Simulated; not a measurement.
# PbS2 (model cell, started as rutile), mode at q = (-0.5, -0.5, 0) of 91.2i cm⁻¹, pattern of space group no. 84: energy from the parent against largest atomic shift, fitted and tested on a withheld row

System: PbS2 (model cell, started as rutile), mode at q = (-0.5, -0.5, 0) of 91.2i cm⁻¹, pattern of space group no. 84, 4 Pb and 8 S in the cell. Cell as run: a = 3.977, b = 8.883, c = 8.883 Å, angles 90.0, 90.0, 90.0°, 12 atoms. From the study “PbS2 (model cell, started as rutile): a soft mode frozen in”.

Method: DFT PBEsol, scalar-relativistic, plane waves, PAW. Settings shared by all rows: cutoff 420 eV, Gaussian occupations, smearing width 0.01 eV. Each path keeps the symmetry of its pattern, so a lower phase may lie along a pattern not tried. Spin-orbit coupling is left out, which can matter for the heavy elements here. The starting cell was built on a prototype and not taken from a measurement, so the phase need not exist.

Results; the value marked ? is withheld:

| largest atomic shift (Å) | energy from the parent (meV/atom) |
| --- | --- |
| 0 | 0.00 |
| 0.04 | -0.73 |
| 0.08 | -2.63 |
| 0.14 | -6.84 |
| 0.22 | ? |
| 0.32 | -22.51 |
| 0.45 | -25.56 |
| 0.6 | -7.33 |

Fit the rows given and predict the energy from the parent at largest atomic shift = 0.22 Å.

**Law.** Measured from the parent, where it is zero, the energy is expanded in even powers of the amplitude, as for a mode whose two signs are alike. In symbols, E = c2 u² + c4 u⁴ + c6 u⁶, with energy from the parent in meV/atom.

**Fit.** Least squares on 6 rows gives c2 = -347.412, c4 = 1335.87 and c6 = -1187.54.

| largest atomic shift (Å) | computed | fit | computed − fit |
| --- | --- | --- | --- |
| 0.04 | -0.73 | -0.552 | -0.178 |
| 0.08 | -2.63 | -2.169 | -0.461 |
| 0.14 | -6.84 | -6.305 | -0.535 |
| 0.32 | -22.51 | -22.842 | 0.332 |
| 0.45 | -25.56 | -25.433 | -0.127 |
| 0.6 | -7.33 | -7.345 | 0.015 |

The quadratic term is negative, so the parent is unstable along this mode; the fit's minimum lies at u = 0.409 Å, 26.3 meV/atom down.

**Prediction.** At largest atomic shift = 0.22 Å the law predicts -13.820 meV/atom. The computed value is -13.76 meV/atom, 0.060 above the prediction (0.4 % of it). The row lies between fitted rows, so this is an interpolation. The miss is smaller than the rms residual of the fit, 0.331.

Wall times in the study that this comes from, which may hold more runs than are used here (PBEsol, PbS2, cutoff 420 eV), all on 8 threads of Arm Neoverse N1, shared host:

| run | atoms | k-mesh | q-mesh | runs | wall time |
| --- | --- | --- | --- | --- | --- |
| SCF | 6 | 4×4×4 | – | 1 | 1.9 s |
| cell relaxation | 6 | 6×6×8 | – | 2 | 9.6 to 29 s each |
| DFPT phonons | 6 | 6×6×8 | – | 1 | 63 s |
| DFPT phonons | 6 | 6×6×8 | 2×2×4 | 1 | 10 min |
| SCF | 12 | 8×4×4 | – | 17 | 8.8 to 32 s each |
| cell relaxation | 12 | 8×4×4 | – | 1 | 2.2 min |

[Hosts, paths, dates, database ids (printed as entryN), source tags and the programs' standing remarks are cut or masked in the printed files.]
